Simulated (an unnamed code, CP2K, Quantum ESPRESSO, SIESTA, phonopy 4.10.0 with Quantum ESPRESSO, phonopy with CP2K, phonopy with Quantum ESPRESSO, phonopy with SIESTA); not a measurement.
## LiY (Pm-3m): zone-centre modes from displaced atoms

Wanted: relaxed cell and Γ modes of LiY (Pm-3m), from more than one program.

Calculated with Quantum ESPRESSO 7.5; DFT LDA, plane waves, GBRV ultrasoft pseudopotentials (first level).

The structure was built from a prototype and need not be the compound's stable phase.

## (1) The structure

The structure is cubic, space group Pm-3m (No. 221). The conventional cell has a = 3.521 Å, b = 3.521 Å, c = 3.521 Å, α = 90.00°, β = 90.00°, γ = 90.00°. Nearest to Y lie 8 Li at 3.05 Å. Nearest to Li lie 8 Y at 3.05 Å. Farther neighbours are not listed.

## (2) A probe with smearing

A cheap run with smearing and empty bands tells whether the crystal has a gap, which sets the smearing width and the k meshes later on.

This step: DFT LDA, scalar-relativistic, plane waves, PAW; PAW set soft_1 (unnamed code).

The input, input.yaml:

```yaml
crystal:
  lattice:
    - [3.5208, 0.0, 0.0]
    - [0.0, 3.5208, 0.0]
    - [0.0, 0.0, 3.5208]
  atoms:
    - { symbol: "Y", position: [0.5, 0.5, 0.5] }
    - { symbol: Li, position: [0.0, 0.0, 0.0] }
kpoints:
  mp_grid: { grid: [6, 6, 6] }
hamiltonian:
  xc: lda
  pseudopotentials: { kind: paw, paw: { folder: soft_1 }, xc_functional: pbe }
scf:
  occupations: { method: gaussian, width: 0.1 }
output:
  forces: true
  stress: true
  eigenvalues: true
```

Started as:

```
$ dft run input.yaml --threads 2 --pin off --max-ram 5120MiB --backend cpu --events-out ev --progress --plain --runs-dir out
```

Numbers of over 12 decimals in the logs are rounded to 6 here.

The log of the run:

```text
Engine: dft, aarch64-unknown-linux-gnu
Pseudopotentials: kind: paw
Pseudopotential: Y, paw, valence charge 11, recommended cutoff 420 eV (normal), soft_1/Y.paw
Pseudopotential: Li, paw, valence charge 3, recommended cutoff 420 eV (normal), soft_1/Li.paw
Functional definition: SPW92
  exchange = slater_x
  correlation = pw_c
Crystal: 2 atoms, lattice volume = 43.644 Å³
Basis set: ecut = 420 eV, 847 PW (Γ)
Bands: 11, of which v1, the nominal top of the filled ones, is band 7 counted from 1 (6 counted from 0)
Symmetry: 48 space group operations
Space group: Pm-3m (ITA 221), of the structure as read, at distance tolerance 3.5e-5 Å
k-points: 20 of 216
Non-local potential: Y, projectors of the file, l = 0: 3, l = 1: 2, l = 2: 2, l = 3: 1
Non-local potential: Li, projectors of the file, l = 0: 3, l = 1: 2, l = 2: 1
PAW form: soft (Blöchl's): semilocal exchange-correlation on the pseudo side does not see the compensation charge
[...]
E_ewald      = -862.507285
  E_core_change = 0.329585  (= ΣΔE_core)
  E_smearing   = -0.012775  (= −TS)
  E_closure    = -0.000000  (closes the sum)
  Σ components = -3946.866554   (vs F -3946.866554, Δ=0.00e0)
--- Forces (eV/Å), atoms counted from 1 ---
  atom   1  Y      0.00000000    -0.00000000     0.00000000
  atom   2  Li    -0.00000000    -0.00000000     0.00000000
  max |Σ_I F_I| component: 4.60e-29 eV/Å
--- Stress (GPa, compression-positive) ---
        3.529194      -0.000000       0.000000
        0.000000       3.529194       0.000000
        0.000000       0.000000       3.529194
  P = ⅓ Tr σ = 3.5292 GPa (35.292 kbar)
--- Band table (eV; the first three rows and the last of 20) ---
  k-point 0: bands = [... 3 lower, -14.7009, -14.7009, 3.2363, 7.4410, 7.4410, 12.0788, 12.0788, 12.0788]
  k-point 1: bands = [... 3 lower, -14.6922, -14.6922, 3.6034, 7.5635, 7.5941, 11.0402, 11.0402, 12.1394]
  k-point 2: bands = [... 3 lower, -14.6748, -14.6748, 4.4469, 7.5100, 7.9415, 9.9932, 9.9932, 12.2656]
  k-point 19: bands = [... 3 lower, -14.9794, -14.9794, 6.5011, 6.5011, 6.5011, 13.0832, 13.0832, 13.0832]
[key lines of the parts left out:]
SCF converged after 6 iterations
Free energy (F): -3946.866554 eV
Fermi energy:    7.639321 eV
```

Wall time 0.71 s (2 threads of Arm Neoverse N1, shared host); peak memory 0.26 GiB.

Numbers from this step:

* pressure: 3.529 GPa
* volume per atom: 21.82 Å³
* gap on the k-mesh: 0 eV

No gap opens on this mesh, so smearing is kept; the start stands at 3.5 GPa.

## (3) The level's own cell, Quantum ESPRESSO LDA

A level has its own equilibrium cell, which is sought here; levels that aren't relaxed below take the first one's cell. Plane waves with GBRV ultrasoft potentials: the basis doesn't move with the atoms and converges with the cutoff.

This step: DFT LDA, plane waves, GBRV ultrasoft pseudopotentials (Quantum ESPRESSO 7.5).

The input, relax.py:

```python
import os
import numpy as np
from ase.io import read, write
from ase.calculators.espresso import Espresso, EspressoProfile
from ase.constraints import FixSymmetry
from ase.optimize import BFGS
from ase.filters import FrechetCellFilter

def calculator(label):
    return Espresso(profile=EspressoProfile(command='mpirun -n 2 pw.x -nk 2', pseudo_dir=os.path.abspath('pseudo')), directory=label,
                    pseudopotentials={'Y': 'Y.upf', 'Li': 'Li.upf'}, kpts=(12, 12, 12),
                    input_data=dict(ecutwfc=61.0, ecutrho=366.0, occupations='smearing', smearing='fd', degauss=0.00735, conv_thr=1e-10,
                                    mixing_beta=0.7, electron_maxstep=200, tprnfor=True, tstress=True))

atoms = read('POSCAR')
atoms.set_constraint(FixSymmetry(atoms, symprec=1e-3))
atoms.calc = calculator('relax')
opt = BFGS(FrechetCellFilter(atoms), trajectory='relax.traj')
if not opt.run(fmax=0.002, steps=80):
    raise RuntimeError('relaxation not converged')
print('cell', atoms.cell.cellpar().round(4), 'volume per atom', round(atoms.get_volume() / len(atoms), 4))
```

The input, POSCAR:

```
Y  Li
 1.0000000000000000
     3.5207999999999999    0.0000000000000000    0.0000000000000000
     0.0000000000000000    3.5207999999999999    0.0000000000000000
     0.0000000000000000    0.0000000000000000    3.5207999999999999
 Y   Li 
   1   1
Direct
  0.5000000000000000  0.5000000000000000  0.5000000000000000
  0.0000000000000000  0.0000000000000000  0.0000000000000000
```

Started as:

```
$ python relax.py
```

The log of the run:

```text
[clock times left out]
Step          Energy          fmax
BFGS:    0    -1457.060782        0.471147
BFGS:    1    -1457.069860        0.414360
BFGS:    2    -1457.102368        0.017821
BFGS:    3    -1457.102466        0.000787
cell [ 3.6245  3.6245  3.6245 90.     90.     90.    ] volume per atom 23.8073
```

Step by step:

```csv
step,energy less that of the first step (eV),volume (Å³)
1,0.0000,43.64
2,-0.0091,44.09
3,-0.0416,47.46
4,-0.0417,47.61
```

```csv
"conventional cell, symmetrised",before,after,change
a (Å),3.521,3.624,+2.9 %
b (Å),3.521,3.624,+2.9 %
c (Å),3.521,3.624,+2.9 %
volume (Å³/atom),21.82,23.81,+9.1 %
```

The relaxed structure:

```cif
data_structure
_symmetry_space_group_name_H-M 'P 1'
_symmetry_Int_Tables_number 1
_cell_length_a 3.6245
_cell_length_b 3.6245
_cell_length_c 3.6245
_cell_angle_alpha 90.000
_cell_angle_beta 90.000
_cell_angle_gamma 90.000
_cell_volume 47.61
loop_
_atom_site_label
_atom_site_type_symbol
_atom_site_fract_x
_atom_site_fract_y
_atom_site_fract_z
_atom_site_occupancy
Y1 Y 0.50000 0.50000 0.50000 1
Li2 Li 0.00000 0.00000 0.00000 1
```

Numbers from this step:

```yaml
volume_per_atom: 23.81 Å³
```

The cutoff is raised for this step, since the stress converges more slowly than the forces and a low one would shrink the cell.

## (4) Displaced cells, Quantum ESPRESSO LDA (own cell)

At the zone centre all cells move alike, so single atoms of the unit cell are moved, by 0.03 Å along the few directions that symmetry leaves unlike.

The input, forces.py:

```python
import os
import numpy as np
from ase.io import read, write
from ase.calculators.espresso import Espresso, EspressoProfile
from glob import glob

def calculator(label):
    return Espresso(profile=EspressoProfile(command='mpirun -n 2 pw.x -nk 2', pseudo_dir=os.path.abspath('pseudo')), directory=label,
                    pseudopotentials={'Y': 'Y.upf', 'Li': 'Li.upf'}, kpts=(12, 12, 12),
                    input_data=dict(ecutwfc=45.0, ecutrho=270.0, occupations='smearing', smearing='fd', degauss=0.00735, conv_thr=1e-10,
                                    mixing_beta=0.7, electron_maxstep=200, tprnfor=True, tstress=False))

forces = []
for name in sorted(glob('POSCAR-*')):
    atoms = read(name, format='vasp')
    atoms.calc = calculator(name.replace('POSCAR', 'disp'))
    forces.append(atoms.get_forces())
    print(name, 'energy', round(atoms.get_potential_energy(), 6), 'eV  largest force', round(float(abs(forces[-1]).max()), 5), 'eV/A', flush=True)
np.save('forces.npy', np.array(forces))
```

The input, POSCAR:

```
Y  Li
 1.0000000000000000
     3.6244879999999999    0.0000000000000000    0.0000000000000000
     0.0000000000000000    3.6244879999999999    0.0000000000000000
     0.0000000000000000    0.0000000000000000    3.6244879999999999
 Y   Li 
   1   1
Direct
  0.4999999999999999  0.4999999999999999  0.4999999999999999
  0.0000000000000000  0.0000000000000000  0.0000000000000000
```

The input, displace.py:

```python
import phonopy
from phonopy.interface.calculator import read_crystal_structure, write_supercells_with_displacements

cell, info = read_crystal_structure('POSCAR', interface_mode='vasp')
ph = phonopy.Phonopy(cell, supercell_matrix=[1, 1, 1], primitive_matrix='P')
ph.generate_displacements(distance=0.03)
write_supercells_with_displacements('vasp', ph.supercell, ph.supercells_with_displacements)
ph.save('phonopy_disp.yaml')
print(len(ph.supercells_with_displacements), 'displaced supercells of', len(ph.supercell), 'atoms')
```

Started as:

```
$ python displace.py
$ python forces.py
```

The log of the run:

```text
POSCAR-001 energy -1457.098218 eV  largest force 0.08044 eV/A
POSCAR-002 energy -1457.098209 eV  largest force 0.08054 eV/A
```

The largest force component is 0.081 eV/Å. The forces are taken at 45 Ry, well under the cutoff of the relaxation, so they carry a larger basis error.

## (5) Force constants by phonopy, Quantum ESPRESSO LDA (own cell)

Forces over shifts give the constants, symmetry fills in the rest, and the drift of the forces is removed so that the acoustic modes vanish at Γ.

The input, phonons.py:

```python
import numpy as np
import phonopy

ph = phonopy.load('phonopy_disp.yaml', produce_fc=False, is_nac=False)
f = np.load('forces.npy')
ph.forces = f - f.mean(axis=1, keepdims=True)
ph.produce_force_constants()
ph.symmetrize_force_constants()
ph.run_qpoints([[0, 0, 0]])
print('THz', np.round(ph.qpoints.frequencies[0], 3))
ph.set_irreps([0, 0, 0], degeneracy_tolerance=0.05)
ph.show_irreps()
```

Started as:

```
$ python phonons.py
```

The log of the run:

```text
THz [ 0.     0.     0.    10.092 10.092 10.092]

-------------------------------
  Irreducible representations
-------------------------------
q-point: [0. 0. 0.]
Point group: m-3m
Point group at q-point: m-3m

Original rotation matrices:

     1         2         3         4         5         6
 --------  --------  --------  --------  --------  --------
  1  0  0  -1  0  0   0 -1  0   0  1  0  -1  0  0   1  0  0
  0  1  0   0 -1  0   1  0  0  -1  0  0   0 -1  0   0  1  0
  0  0  1   0  0 -1   0  0  1   0  0 -1   0  0  1   0  0 -1

     7         8         9        10        11        12
 --------  --------  --------  --------  --------  --------
  0  1  0   0 -1  0   1  0  0  -1  0  0   0 -1  0   0  1  0
 -1  0  0   1  0  0   0 -1  0   0  1  0  -1  0  0   1  0  0
  0  0  1   0  0 -1   0  0 -1   0  0  1   0  0 -1   0  0  1

    13        14        15        16        17        18
 --------  --------  --------  --------  --------  --------
 -1  0  0   1  0  0   0  1  0   0 -1  0   0  0  1   0  0 -1
  0  1  0   0 -1  0   1  0  0  -1  0  0   1  0  0  -1  0  0
  0  0 -1   0  0  1   0  0 -1   0  0  1   0  1  0   0 -1  0

    19        20        21        22        23        24
 --------  --------  --------  --------  --------  --------
  0  0  1   0  0 -1   0  0  1   0  0 -1   0  0  1   0  0 -1
  0 -1  0   0  1  0  -1  0  0   1  0  0   0  1  0   0 -1  0
  1  0  0  -1  0  0   0 -1  0   0  1  0  -1  0  0   1  0  0

    25        26        27        28        29        30
 --------  --------  --------  --------  --------  --------
  0  0 -1   0  0  1   0  0 -1   0  0  1   0  0 -1   0  0  1
  1  0  0  -1  0  0   0 -1  0   0  1  0  -1  0  0   1  0  0
  0 -1  0   0  1  0  -1  0  0   1  0  0   0  1  0   0 -1  0

    31        32        33        34        35        36
 --------  --------  --------  --------  --------  --------
  0  0 -1   0  0  1   0  1  0   0 -1  0   1  0  0  -1  0  0
[...]
37        38        39        40        41        42
 --------  --------  --------  --------  --------  --------
[...]
43        44        45        46        47        48
 --------  --------  --------  --------  --------  --------
[...]
Transformation matrix:

 1.000  0.000  0.000
 0.000  1.000  0.000
 0.000  0.000  1.000

Rotation matrices after transformation matrix:

     E         i        C4        S4       C4^2       sgh
 --------  --------  --------  --------  --------  --------
[...]
C4        S4       C4^2       sgh       C2        sgd
 --------  --------  --------  --------  --------  --------
[...]
C4^2       sgh       C2        sgd       C3        S6
 --------  --------  --------  --------  --------  --------
[...]
C2        sgd       C3        S6        C4        S4
 --------  --------  --------  --------  --------  --------
[...]
C3        S6        C2        sgd       C3        S6
 --------  --------  --------  --------  --------  --------
[...]
C4        S4        C3        S6        C4        S4
 --------  --------  --------  --------  --------  --------
[...]
0  1  0   0 -1  0   0  0  1   0  0 -1   0  0  1   0  0 -1
  1  0  0  -1  0  0   1  0  0  -1  0  0   0 -1  0   0  1  0

    C3        S6        C2        sgd       C3        S6
 --------  --------  --------  --------  --------  --------
  0 -1  0   0  1  0  -1  0  0   1  0  0   0 -1  0   0  1  0
  0  0  1   0  0 -1   0  0  1   0  0 -1   0  0 -1   0  0  1
 -1  0  0   1  0  0   0  1  0   0 -1  0   1  0  0  -1  0  0

    C2        sgd       C3        S6        C4        S4
 --------  --------  --------  --------  --------  --------
 -1  0  0   1  0  0   0  1  0   0 -1  0   1  0  0  -1  0  0
  0  0 -1   0  0  1   0  0 -1   0  0  1   0  0 -1   0  0  1
  0 -1  0   0  1  0  -1  0  0   1  0  0   0  1  0   0 -1  0

Character table:

  1 (  -0.000): T1u
    ( 3,   0.0) ( 3, 180.0) ( 1,   0.0) ( 1, 180.0) ( 1, 180.0) ( 1,   0.0)
    ( 1,   0.0) ( 1, 180.0) ( 1, 180.0) ( 1,   0.0) ( 1, 180.0) ( 1,   0.0)
    ( 1, 180.0) ( 1,   0.0) ( 1, 180.0) ( 1,   0.0) ( 0,   0.0) ( 0,   0.0)
    ( 1, 180.0) ( 1,   0.0) ( 0,   0.0) ( 0,   0.0) ( 1,   0.0) ( 1, 180.0)
    ( 0,   0.0) ( 0,   0.0) ( 1, 180.0) ( 1,   0.0) ( 0,   0.0) ( 0,   0.0)
    ( 1,   0.0) ( 1, 180.0) ( 0,   0.0) ( 0,   0.0) ( 1,   0.0) ( 1, 180.0)
    ( 0,   0.0) ( 0,   0.0) ( 1, 180.0) ( 1,   0.0) ( 0,   0.0) ( 0,   0.0)
    ( 1, 180.0) ( 1,   0.0) ( 0,   0.0) ( 0,   0.0) ( 1,   0.0) ( 1, 180.0)

  4 (  10.092): T1u
    ( 3,   0.0) ( 3, 180.0) ( 1,   0.0) ( 1, 180.0) ( 1, 180.0) ( 1,   0.0)
    ( 1,   0.0) ( 1, 180.0) ( 1, 180.0) ( 1,   0.0) ( 1, 180.0) ( 1,   0.0)
    ( 1, 180.0) ( 1,   0.0) ( 1, 180.0) ( 1,   0.0) ( 0,   0.0) ( 0,   0.0)
    ( 1, 180.0) ( 1,   0.0) ( 0,   0.0) ( 0,   0.0) ( 1,   0.0) ( 1, 180.0)
    ( 0,   0.0) ( 0,   0.0) ( 1, 180.0) ( 1,   0.0) ( 0,   0.0) ( 0,   0.0)
    ( 1,   0.0) ( 1, 180.0) ( 0,   0.0) ( 0,   0.0) ( 1,   0.0) ( 1, 180.0)
    ( 0,   0.0) ( 0,   0.0) ( 1, 180.0) ( 1,   0.0) ( 0,   0.0) ( 0,   0.0)
    ( 1, 180.0) ( 1,   0.0) ( 0,   0.0) ( 0,   0.0) ( 1,   0.0) ( 1, 180.0)
```

Worked out from the results:

* highest optical zone-centre mode (no LO-TO term): 336.6 cm⁻¹
* lowest optical zone-centre mode: 336.6 cm⁻¹

No LO-TO term; unit eigenvectors of the mass-weighted matrix. Modes at Γ, with each element's share of the kinetic energy:

```csv
mode,frequency (cm⁻¹),symmetry,Y %,Li %
1,0.0,T1u,93,7
2,0.0,T1u,93,7
3,0.0,T1u,93,7
4,336.6,T1u,7,93
5,336.6,T1u,7,93
6,336.6,T1u,7,93
```

Displacements in mode 5 (336.6 cm⁻¹), the largest set to 1:
```
Y1   0.00  0.00 -0.08
Li2  0.00  0.00  1.00
```

The lowest optical mode at Γ lies at 337 cm⁻¹.

## (6) Relaxing the cell, SIESTA LDA TZP

A level has its own equilibrium cell, which is sought here; levels that aren't relaxed below take the first one's cell. Strictly confined atomic orbitals (TZP) keep the basis small; forces then carry an error of the basis and a ripple from the real-space grid.

This step: DFT LDA, numerical atomic orbitals (TZP), PseudoDojo norm-conserving pseudopotentials converted to PSML (SIESTA 5.4.2).

The input, relax.py:

```python
import os
import numpy as np
from ase.io import read, write
from ase.units import Rydberg
from ase.calculators.siesta import Siesta
from ase.calculators.siesta.parameters import Species
from ase.constraints import FixSymmetry
from ase.optimize import BFGS
from ase.filters import FrechetCellFilter

def calculator(label):
    return Siesta(label='siesta', directory=label, command='mpirun -n 2 siesta < PREFIX.fdf > PREFIX.out', xc='PW92', basis_set='TZP',
                  energy_shift=0.005 * Rydberg, mesh_cutoff=800 * Rydberg, spin='non-polarized', pseudo_path=os.path.abspath('pseudo'), symlink_pseudos=True,
                  species=[Species(symbol=e, basis_set='TZP', pseudopotential=e + '.psml') for e in ['Y', 'Li']],
                  fdf_arguments={'kgrid.MonkhorstPack': ['12 0 0 0.0', '0 12 0 0.0', '0 0 12 0.0'], 'SCF.DM.Tolerance': 1e-6, 'MaxSCFIterations': 200, 'SCF.MustConverge': True,
                                 'ElectronicTemperature': '0.1 eV', 'SCF.Mixer.Weight': 0.2, 'SCF.Mixer.History': 8, 'Diag.ParallelOverK': True, 'PAO.Polarization.NonPerturbative': True,
                                 'Grid.CellSampling': ['0.5 0.5 0.0', '0.5 0.0 0.5', '0.0 0.5 0.5']})

atoms = read('POSCAR')
atoms.set_constraint(FixSymmetry(atoms, symprec=1e-3))
atoms.calc = calculator('relax')
opt = BFGS(FrechetCellFilter(atoms), trajectory='relax.traj')
if not opt.run(fmax=0.002, steps=80):
    raise RuntimeError('relaxation not converged')
print('cell', atoms.cell.cellpar().round(4), 'volume per atom', round(atoms.get_volume() / len(atoms), 4))
```

POSCAR is that of step 4.

Started as:

```
$ python relax.py
```

The log of the run:

```text
[clock times left out]
Step          Energy          fmax
BFGS:    0    -1304.755820        0.015242
BFGS:    1    -1304.755830        0.013627
BFGS:    2    -1304.755869        0.000209
cell [ 3.6208  3.6208  3.6208 90.     90.     90.    ] volume per atom 23.734
```

The steps of the relaxation:

```csv
step,energy less that of the first step (eV),volume (Å³)
1,0.0000,47.61
2,0.0000,47.60
3,0.0000,47.47
```

```csv
"conventional cell, symmetrised",before,after,change
a (Å),3.624,3.621,-0.1 %
b (Å),3.624,3.621,-0.1 %
c (Å),3.624,3.621,-0.1 %
volume (Å³/atom),23.81,23.73,-0.3 %
```

Final coordinates:

```
Y Li
1.0
     3.62077    0.00000    0.00000
     0.00000    3.62077    0.00000
     0.00000    0.00000    3.62077
Y Li
1 1
Cartesian
  1.8104 1.8104 1.8104
  0.0000 0.0000 0.0000
```

Worked out from the results:

- volume per atom: 23.73 Å³

Its volume is 0.3 % below that of the first level.

## (7) Forces on displaced atoms, SIESTA LDA TZP (own cell)

The input, forces.py:

```python
import os
import numpy as np
from ase.io import read, write
from ase.units import Rydberg
from ase.calculators.siesta import Siesta
from ase.calculators.siesta.parameters import Species
from glob import glob

def calculator(label):
    return Siesta(label='siesta', directory=label, command='mpirun -n 2 siesta < PREFIX.fdf > PREFIX.out', xc='PW92', basis_set='TZP',
                  energy_shift=0.005 * Rydberg, mesh_cutoff=800 * Rydberg, spin='non-polarized', pseudo_path=os.path.abspath('pseudo'), symlink_pseudos=True,
                  species=[Species(symbol=e, basis_set='TZP', pseudopotential=e + '.psml') for e in ['Y', 'Li']],
                  fdf_arguments={'kgrid.MonkhorstPack': ['12 0 0 0.0', '0 12 0 0.0', '0 0 12 0.0'], 'SCF.DM.Tolerance': 1e-6, 'MaxSCFIterations': 200, 'SCF.MustConverge': True,
                                 'ElectronicTemperature': '0.1 eV', 'SCF.Mixer.Weight': 0.2, 'SCF.Mixer.History': 8, 'Diag.ParallelOverK': True, 'PAO.Polarization.NonPerturbative': True,
                                 'Grid.CellSampling': ['0.5 0.5 0.0', '0.5 0.0 0.5', '0.0 0.5 0.5']})

forces = []
for name in sorted(glob('POSCAR-*')):
    atoms = read(name, format='vasp')
    atoms.calc = calculator(name.replace('POSCAR', 'disp'))
    forces.append(atoms.get_forces())
    print(name, 'energy', round(atoms.get_potential_energy(), 6), 'eV  largest force', round(float(abs(forces[-1]).max()), 5), 'eV/A', flush=True)
np.save('forces.npy', np.array(forces))
```

The input, POSCAR:

```
Y  Li
 1.0000000000000000
     3.6207667000000008    0.0000000000000000    0.0000000000000000
     0.0000000000000000    3.6207667000000008    0.0000000000000000
     0.0000000000000000    0.0000000000000000    3.6207667000000008
 Y   Li 
   1   1
Direct
  0.5000000000000000  0.5000000000000000  0.5000000000000000
  0.0000000000000000  0.0000000000000000  0.0000000000000000
```

displace.py is that of step 4.

Started as:

```
$ python displace.py
$ python forces.py
```

The log of the run:

```text
POSCAR-001 energy -1304.67149 eV  largest force 0.08197 eV/A
POSCAR-002 energy -1304.671488 eV  largest force 0.08195 eV/A
```

Numbers from this step:

```
net force left over, by displaced cell : 2.00e-5, 0 eV/Å
```

The largest force component is 0.082 eV/Å.

[end of part 1 of 2]

[Host names and launcher messages were left out of these logs when they were recorded.]

[Logs are printed without paths, hosts, clocks, repeated set-up lines and the standing remarks that a program may print on its own settings, such as how far it seeks lower states.]

[Hosts, paths, dates, database ids (printed as entryN), source tags and the programs' standing remarks are cut or masked in the printed files.]
